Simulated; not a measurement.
# Stack of F-CC-F chair under H-CC-H chair, upper layer turned by 180° in a perpendicular field, part 2 of 4

Aim: how the stack of F-CC-F chair under H-CC-H chair, upper layer turned by 180° screens a field along its normal, and what the field does to its bands. A positive field points along +c.

Plane-wave DFT, LDA, built-in PAW.

So far. Step 2 (Relaxation): The lattice constant a goes from 2.508 to 2.530 Å.

In doubt: Bader basins on short bonds can need a finer grid (steps 3, 7), which would bear on Bader charges.

## Step 3: Single point, field 0

A sawtooth potential applies the field, turning back in the middle of the vacuum. With the dipole correction the typed value is the field outside the slab. The induced dipole is small, so the SCF threshold is tight.

The cell differs from the one that the last finished run ended in (c 40.427 → 26.075 Å).

input.yaml

```yaml
crystal:
  lattice:
    - [2.5303567107, 0.0, 0.0]
    - [-1.2651783553, 2.1913531921, 0.0]
    - [0.0, 0.0, 26.0754484735]
  atoms:
    - { symbol: F, position: [0.6666666667, 0.3333333333, 0.3451522611] }
    - { symbol: C, position: [0.6666666667, 0.3333333333, 0.3970343025] }
    - { symbol: C, position: [0.3333333333, 0.6666666667, 0.4159630788] }
    - { symbol: F, position: [0.3333333333, 0.6666666667, 0.4679120886] }
    - { symbol: H, position: [0.6666666667, 0.3333333333, 0.5521752877] }
    - { symbol: C, position: [0.6666666667, 0.3333333333, 0.594936926] }
    - { symbol: C, position: [0.0, 0.0, 0.6120776494] }
    - { symbol: H, position: [0.0, 0.0, 0.6548477389] }
kpoints:
  mp_grid: { grid: [24, 24, 1] }
  band_path:
    path: [[0, 0, 0], [0.5, 0, 0], [0.33333333, 0.33333333, 0], [0, 0, 0]]
    npoints: 16
hamiltonian:
  xc: lda
scf:
  occupations: { method: fermi_dirac, width: 0.05 }
  convergence: { dr2_threshold: 1.0e-10 }
efield:
  axis: 3
  dipole_correction: true
  ramp_position: 0.97
  ramp_width: 0.06
  amplitude: 0
output:
  dos: { projected: true, e_range: [-6, 5] }
  bader: true
  write_potential: true
  write_density: true
  volumetric_format: npy
  elf: true
```

Command:

```console
> dft run input.yaml --threads 2 --pin off --max-ram 3072MiB --backend cpu --events-out ev --progress --plain --runs-dir out
```

Numbers of over 12 decimals in the logs are rounded to 6 here.

The program printed:

```text
[...]
Crystal: 8 atoms, lattice volume = 144.586 Å³
Basis set: ecut = 420 eV, 2865 PW (Γ)
Bands: 24, of which v1, the nominal top of the filled ones, is band 16 counted from 1 (15 counted from 0)
Symmetry: 6 space group operations
[...]
k-points: 61 of 576 (time reversal used)
[...]
SCF iter   1: F=—  HF=-2589.218043 eV  |F-HF|=—  |Δ(HF+E_count)|=         —  Δρ=9.50e-3  dr2=2.14e-1  ethr=1.77e-3  p=0.055 e·Å  D=6.90e-2 V/Å  ΔV_dip=-1.80 eV  dr2_dipole=1.21e-2  V_vac-E_F(+/−)=3.97/5.77 eV  ⟨swp⟩=7.7  Hψ=8608  notcnv=0  defer=33
efield: sawtooth ramp at fractional position 0.9700 (set: `efield.ramp_position`, or a place that a band, a saddle search or an elastic batch's reference lends), width 0.0600; the density the first Hamiltonian is built on has a dipole p = 0.055 e·Å; the dipole correction subtracts the counter field D = 6.90e-2 V/Å, which shifts the + side's vacuum level by -1.80 eV against the − side's; the planar-averaged density in the ramp window peaks in size at 4.0e-5 e/Å³
[...]
SCF iter   2: F=—  HF=-2589.136541 eV  |F-HF|=—  |Δ(HF+E_count)|=   8.15e-2  Δρ=5.12e-3  dr2=5.75e-2  ethr=6.69e-4  p=-0.015 e·Å  D=-1.82e-2 V/Å  ΔV_dip=0.48 eV  dr2_dipole=3.06e-3  V_vac-E_F(+/−)=5.19/4.71 eV  ⟨swp⟩=3.6  Hψ=3215  notcnv=0  defer=185
[...]
SCF iter  11: F=-2589.122781 eV  HF=-2589.122781 eV  |F-HF|=1.27e-11  |Δ(HF+E_count)|=   2.74e-9  Δρ=2.79e-7  dr2=7.69e-11  ethr=1.00e-12  p=-0.002 e·Å  D=-3.08e-3 V/Å  ΔV_dip=0.08 eV  dr2_dipole=1.48e-12  V_vac-E_F(+/−)=4.93/4.85 eV  ⟨swp⟩=14.5  Hψ=7989  notcnv=0
SCF 1 converged in 11 iterations: F = -2589.122781 eV  dr2 = 7.69e-11
[...]
NSCF: frozen V_eff on 49 k-points
efield: sawtooth ramp at fractional position 0.9700 (kept from the solve that this one continues, or follows in the run), width 0.0600; the density the first Hamiltonian is built on has a dipole p = -0.002 e·Å; the dipole correction subtracts the counter field D = -3.08e-3 V/Å, which shifts the + side's vacuum level by +0.08 eV against the − side's; the planar-averaged density in the ramp window peaks in size at 1.3e-5 e/Å³
[...]
SCF converged after 11 iterations
Free energy (F): -2589.122781 eV
[...]
Internal energy: -2589.122524 eV  (E = F + TS)
E sigma→0 (E₀):  -2589.122652 eV
Entropy (-TS):   -0.000257 eV (-0.032 meV/atom)
Fermi energy:    -0.444672 eV
Dipole field:    D = -0.003078 V/Å  (p = -0.002459 e·Å, saw-weighted, corrected)
Work function:   Φ+ = 4.9262 eV   Φ− = 4.8458 eV
Levels:          The Fermi level and band energies are counted from a zero that moves with the ramp; work functions are not
[...]
--- Band table (eV; the first three rows and the last of 61) ---
  k-point 0: bands = [... 12 lower, -3.3970, -3.2204, -0.5924, -0.5924, -0.3299, 3.3597, 4.1940, 4.2176, ... 4 higher]
  k-point 1: bands = [... 12 lower, -3.4460, -3.1992, -0.7924, -0.6782, -0.2222, 3.4082, 4.2091, 4.2790, ... 4 higher]
  k-point 2: bands = [... 12 lower, -3.5796, -3.1401, -1.3471, -0.9164, 0.0525, 3.5498, 4.2619, 4.4478, ... 4 higher]
  k-point 60: bands = [... 12 lower, -7.3755, -6.7672, -4.4367, -4.4345, 5.6247, 5.7437, 7.3521, 7.3991, ... 4 higher]
--- Bader charges: 8 sites ---
  site symbol  charge [e]  shift [e]
     0      F     -0.6111     0.0043
     1      C      0.6119     0.0042
     2      C      0.6069     0.0043
     3      F     -0.6208     0.0042
     4      H      0.0386     0.0081
     5      C     -0.0255     0.0081
     6      C     -0.0251     0.0081
     7      H      0.0251     0.0081
  estimated error of the sums over rays = 6.1e-4 e
```

The job ended after 1.8 min (2 threads of Arm Neoverse N1, shared host; peak memory 0.48 GiB; 3.6 min of CPU time).

Numbers from this step:

```
dipole along the normal            : -0.002459 e·Å
gap along the path                 : 0.2625 eV
smallest direct gap along the path : 0.2625 eV
step between the vacuum levels     : 0.08041 eV
ionisation energy, upper face      : 5.074 eV
electron affinity, upper face      : 4.812 eV
ionisation energy, lower face      : 4.994 eV
gap, the smaller of path and mesh  : 0.2625 eV
```

Running mean over a fixed 2.8 Å (it still follows the layers) of the planar mean; the ramp of the sawtooth is left out. Electron's electrostatic potential energy less the Fermi level against z:

z (Å), electron's electrostatic potential energy less the Fermi level (eV) and a bar from the least value:
```
      3.5        4.8 ##############################
      4.0        4.8 ##############################
      4.5        4.8 ##############################
      5.0        4.8 ##############################
      5.5        4.8 ##############################
      6.0        4.8 ##############################
      6.5        4.8 ##############################
      7.0        4.7 ##############################
      7.5        3.3 ###########################
      8.0        1.0 #######################
      8.5       -0.9 ####################
      9.0       -4.5 ##############
      9.5       -9.5 #####
     10.0      -12.3 
     10.5      -12.1 
     11.0      -12.3 
     11.5      -11.1 ##
     12.0       -6.5 ##########
     12.5       -2.1 ##################
     13.0       -0.4 #####################
     13.5        0.9 #######################
     14.0        0.9 #######################
     14.5       -2.9 ################
     15.0       -6.0 ###########
     15.5       -6.7 ##########
     16.0       -6.7 ##########
     16.5       -5.9 ###########
     17.0       -2.6 #################
     17.5        1.6 ########################
     18.0        3.5 ###########################
     18.5        4.3 #############################
     19.0        4.8 ##############################
     19.5        4.9 ##############################
     20.0        4.9 ##############################
     20.5        4.9 ##############################
     21.0        4.9 ##############################
     21.5        4.9 ##############################
     22.0        4.9 ##############################
     22.5        4.9 ##############################
     23.0        4.9 ##############################
```

The density of states has structure finer than the step of the table below, so its rows give means over 0.25 eV, whole bins alone (the curve runs from -6 to 2.11 eV). Peaks (eV: height): -5.700: 2.97, -4.540: 2.82, -3.110: 3.55, -2.610: 2.72, -2.390: 3.00, -2.140: 2.77.

Density of states against energy, zero at the Fermi level of the run, which the smearing sets inside the gap; means over each step:

energy (eV), density of states (states/eV a cell) and a bar:
```
    -5.75       2.10 ###########################
    -5.50       1.31 #################
    -5.25       1.46 ###################
    -5.00       1.74 ######################
    -4.75       2.17 ############################
    -4.50       2.34 ##############################
    -4.25       1.58 ####################
    -4.00       1.31 #################
    -3.75       1.27 ################
    -3.50       1.53 ####################
    -3.25       1.90 ########################
    -3.00       2.10 ###########################
    -2.75       2.00 ##########################
    -2.50       2.16 ############################
    -2.25       2.21 ############################
    -2.00       0.72 #########
    -1.75       0.37 #####
    -1.50       0.32 ####
    -1.25       0.29 ####
    -1.00       0.27 ###
    -0.75       0.25 ###
    -0.50       0.23 ###
    -0.25       0.17 ##
     0.00       0.00 
     0.25       0.11 #
     0.50       0.15 ##
     0.75       0.19 ##
     1.00       0.22 ###
     1.25       0.26 ###
     1.50       0.32 ####
     1.75       0.39 #####
```

Projected DOS per atom over height of the atomic layer and energy from the Fermi level. Layers: F C C F H C2 H from below.

Ten even steps from '0' (0.000 states/eV) to '9' (0.677 states/eV), each cell a mean:
```
1221000
0110000
0110000
0000000
0000000
0000000
0000010
0000010
0000010
0000020
0000020
0000373
0000696
0000393
1111292
2112050
3223040
6335040
6236050
5115040
4114030
5115171
```
Columns: height of the atomic layer (Å) from 9 to 17.1 (not evenly spaced); rows upwards: energy from the Fermi level (eV) from -5.96 to 2.05.

The electronic bands at the labelled points (eV, zero at the Fermi level of the run, which the smearing sets inside the gap):

```tsv
point	band 13	band 14	band 15	band 16	band 17	band 18	band 19	band 20
Γ	-2.95	-2.78	-0.15	-0.15	0.11	3.80	4.64	4.66
halfway	-4.87	-3.94	-2.30	-2.05	1.79	5.17	5.41	6.34
M	-5.68	-4.52	-3.33	-3.13	2.49	5.99	6.30	7.41
halfway	-5.80	-5.36	-4.75	-3.24	4.45	6.22	7.23	7.78
K	-6.93	-6.32	-3.99	-3.99	6.07	6.19	7.80	7.84
halfway	-5.16	-4.63	-3.61	-2.15	2.65	5.87	6.12	6.78
Γ	-2.95	-2.78	-0.15	-0.15	0.11	3.80	4.64	4.66
```

ELF in the ca plane at fractional y = 0.333, with atoms of F and C and H within 0.2 Å of it. It is the smooth field of the valence electrons, not physical close to the nuclei.

Ten even steps from '0' (0.00 × 1e-1) to '9' (9.94 × 1e-1), each cell a mean:
```
00000000000000000157874478511220028976676311
00000000000000000268766435400000059997355200
00000000000000000267557303300000069997024200
00000000000000000258776446510110049997466200
00000000000000000147763478512331016765686322
00000000000000000012320267424663001113565456
00000000000000000000000256425774000002454467
00000000000000000013431367513663002323675445
```
Columns run along c (16.0 Å, from fractional 0.06 to 0.68 of the cell), rows up along a (2.5 Å). Atoms in or near the plane, at fractional coordinates: F at (0.35, 0.67), C at (0.40, 0.67), H at (0.55, 0.67), C at (0.59, 0.67).

Electrostatic potential energy in the ca plane at fractional y = 0.333, with atoms of F and C and H within 0.2 Å of it. With pseudopotentials it is smooth inside the atoms' cores, unlike the true potential.

Ten even steps from '0' (-52 eV) to '9' (4 eV), each cell a mean:
```
99999999999999999997557535789999999987458999
99999999999999999994114101789999998463016999
99999999999999999982002000689999997132005999
99999999999999999995225202789999998674127999
99999999999999999998678656789999999998668999
99999999999999999999998877788899999999888999
99999999999999999999999877788899999999877899
99999999999999999999998877788999999999888999
```
Columns run along c (16.0 Å, from fractional 0.06 to 0.68 of the cell; values clipped at the 3rd and 97th percentile), rows up along a (2.5 Å). Atoms in or near the plane, at fractional coordinates: F at (0.35, 0.67), C at (0.40, 0.67), H at (0.55, 0.67), C at (0.59, 0.67).

Valence density in the ca plane at fractional y = 0.333, with atoms of F and C and H within 0.2 Å of it. It is the smooth field of the valence electrons, not physical close to the nuclei.

Ten steps, logarithmic in the rise over the least value, from '0' (0 e/Å³) to '9' (11 e/Å³), each cell a mean:
```
00000000000000000025664455322211001334554211
00000000000000000037986565421110012455654210
00000000000000000147996565421100013556654210
00000000000000000036885555421110012445554210
00000000000000000014553455322321001234554211
00000000000000000001222344333432000112444321
00000000000000000001111234334442000012344321
00000000000000000012322344323331000123444321
```
Columns run along c (16.0 Å, from fractional 0.06 to 0.68 of the cell), rows up along a (2.5 Å). Atoms in or near the plane, at fractional coordinates: F at (0.35, 0.67), C at (0.40, 0.67), H at (0.55, 0.67), C at (0.59, 0.67).

The gap is 0.26 eV, with the valence edge 5.07 eV and the conduction edge 4.81 eV under the upper vacuum level.

## Step 4: Single point, field 0.1 V/Å

Edit input.yaml of step 3 so:

```diff
@@ -29,6 +29,4 @@
   ramp_width: 0.06
-  amplitude: 0
+  amplitude: 0.1
 output:
-  dos: { projected: true, e_range: [-6, 5] }
-  bader: true
   write_potential: true
@@ -36,2 +34 @@
   volumetric_format: npy
-  elf: true
```

The program printed:

```text
[...]
Crystal: 8 atoms, lattice volume = 144.586 Å³
Basis set: ecut = 420 eV, 2865 PW (Γ)
Bands: 24, of which v1, the nominal top of the filled ones, is band 16 counted from 1 (15 counted from 0)
Symmetry: 6 space group operations
[...]
k-points: 61 of 576 (time reversal used)
[...]
k-point 0: bands = [... 12 lower, -3.4477, -3.1530, -0.5304, -0.5304, -0.3802, 3.5340, 3.8213, 4.1681, ... 4 higher]
  k-point 1: bands = [... 12 lower, -3.4968, -3.1318, -0.7304, -0.6162, -0.2726, 3.5819, 3.8732, 4.1930, ... 4 higher]
  k-point 2: bands = [... 12 lower, -3.6305, -3.0728, -1.2850, -0.8543, 0.0018, 3.7211, 4.0193, 4.2703, ... 4 higher]
  k-point 60: bands = [... 12 lower, -7.4405, -6.8200, -4.3806, -4.3611, 5.5874, 5.6817, 7.3020, 7.4645, ... 4 higher]
[key lines of the parts left out:]
SCF converged after 13 iterations
Free energy (F): -2589.123670 eV
Fermi energy:    -0.437707 eV
Dipole field:    D = 0.025567 V/Å  (p = 0.020429 e·Å, saw-weighted, corrected)
```

Run time: 42 s. Hardware: 2 threads; peak memory 0.46 GiB.

The dipole is 0.0204 e·Å, 0.0229 e·Å from its value without field, and the gap 0.150 eV.

## Step 5: Atoms held, field -0.1 V/Å

Edit input.yaml of step 4 so:

```diff
@@ -29,3 +29,3 @@
   ramp_width: 0.06
-  amplitude: 0.1
+  amplitude: -0.1
 output:
```

The program printed:

```text
[...]
Crystal: 8 atoms, lattice volume = 144.586 Å³
Basis set: ecut = 420 eV, 2865 PW (Γ)
Bands: 24, of which v1, the nominal top of the filled ones, is band 16 counted from 1 (15 counted from 0)
Symmetry: 6 space group operations
[...]
k-points: 61 of 576 (time reversal used)
[...]
k-point 0: bands = [... 12 lower, -3.3318, -3.3035, -0.6734, -0.6734, -0.2666, 3.1481, 4.2212, 4.2819, ... 4 higher]
  k-point 1: bands = [... 12 lower, -3.3808, -3.2819, -0.8734, -0.7592, -0.1587, 3.1968, 4.2648, 4.3114, ... 4 higher]
  k-point 2: bands = [... 12 lower, -3.5143, -3.2230, -1.4281, -0.9974, 0.1164, 3.3400, 4.3380, 4.4501, ... 4 higher]
  k-point 60: bands = [... 12 lower, -7.2875, -6.7005, -4.5261, -4.5090, 5.6732, 5.8208, 7.3185, 7.4160, ... 4 higher]
[key lines of the parts left out:]
SCF converged after 13 iterations
Free energy (F): -2589.124127 eV
Fermi energy:    -0.453934 eV
Dipole field:    D = -0.030454 V/Å  (p = -0.024334 e·Å, saw-weighted, corrected)
```

Elapsed: 47 s, on 2 threads; peak memory 0.46 GiB.

The dipole is -0.0243 e·Å, -0.0219 e·Å from its value without field, and the gap 0.407 eV.

## Step 6: Atoms held, field 0.5 V/Å

Edit input.yaml of step 5 so:

```diff
@@ -29,3 +29,3 @@
   ramp_width: 0.06
-  amplitude: -0.1
+  amplitude: 0.5
 output:
```

The program printed:

```text
[...]
Crystal: 8 atoms, lattice volume = 144.586 Å³
Basis set: ecut = 420 eV, 2865 PW (Γ)
Bands: 24, of which v1, the nominal top of the filled ones, is band 16 counted from 1 (15 counted from 0)
Symmetry: 6 space group operations
[...]
k-points: 61 of 576 (time reversal used)
[...]
k-point 0: bands = [... 12 lower, -3.5607, -2.9866, -0.5003, -0.4080, -0.4080, 2.2526, 3.5151, 4.0561, ... 4 higher]
  k-point 1: bands = [... 12 lower, -3.6100, -2.9656, -0.6079, -0.4937, -0.3935, 2.3069, 3.5654, 4.0672, ... 4 higher]
  k-point 2: bands = [... 12 lower, -3.7443, -2.9069, -1.1622, -0.7318, -0.1206, 2.4691, 3.7094, 4.1301, ... 4 higher]
  k-point 60: bands = [... 12 lower, -7.5054, -6.9446, -4.2636, -4.1875, 5.5107, 5.5293, 7.1887, 7.6218, ... 4 higher]
[key lines of the parts left out:]
SCF converged after 14 iterations
Free energy (F): -2589.151254 eV
Fermi energy:    -0.431045 eV
Dipole field:    D = 0.148406 V/Å  (p = 0.118581 e·Å, saw-weighted, corrected)
```

Elapsed: 48 s, on 2 threads; peak memory 0.46 GiB.

The dipole is 0.119 e·Å, 0.121 e·Å from its value without field.

## Step 7: Atoms held, field -0.3 V/Å

Edit input.yaml of step 6 so:

```diff
@@ -29,4 +29,6 @@
   ramp_width: 0.06
-  amplitude: 0.5
+  amplitude: -0.3
 output:
+  dos: { projected: true, e_range: [-6, 5] }
+  bader: true
   write_potential: true
@@ -34 +36,2 @@
   volumetric_format: npy
+  elf: true
```

The program printed:

```text
[...]
Crystal: 8 atoms, lattice volume = 144.586 Å³
Basis set: ecut = 420 eV, 2865 PW (Γ)
Bands: 24, of which v1, the nominal top of the filled ones, is band 16 counted from 1 (15 counted from 0)
Symmetry: 6 space group operations
[...]
k-points: 61 of 576 (time reversal used)
[...]
--- Bader charges: 8 sites ---
  site symbol  charge [e]  shift [e]
     0      F     -0.6050     0.0042
     1      C      0.6160     0.0040
     2      C      0.6033     0.0045
     3      F     -0.6251     0.0043
     4      H      0.0476     0.0083
     5      C     -0.0270     0.0081
     6      C     -0.0236     0.0081
     7      H      0.0138     0.0079
  estimated error of the sums over rays = 6.2e-4 e
[key lines of the parts left out:]
SCF converged after 13 iterations
Free energy (F): -2589.133253 eV
Fermi energy:    -0.476620 eV
Dipole field:    D = -0.083621 V/Å  (p = -0.066816 e·Å, saw-weighted, corrected)
```

Wall time 2 min (2 threads); peak memory 0.46 GiB; 3.7 min of CPU time.

The dipole is -0.0668 e·Å, -0.0644 e·Å from its value without field, and the gap 0.737 eV.

[end of part 2 of 4]

[Logs are printed without paths, hosts, clocks, repeated set-up lines and the standing remarks that a program may print on its own settings, such as how far it seeks lower states.]

[Hosts, paths, dates, database ids (printed as entryN), source tags and the programs' standing remarks are cut or masked in the printed files.]

[Maps of the electrostatic potential energy from the program leave out the sawtooth potential of an applied field or a dipole correction, so their vacuum need not be flat; planar profiles and work functions include it.]
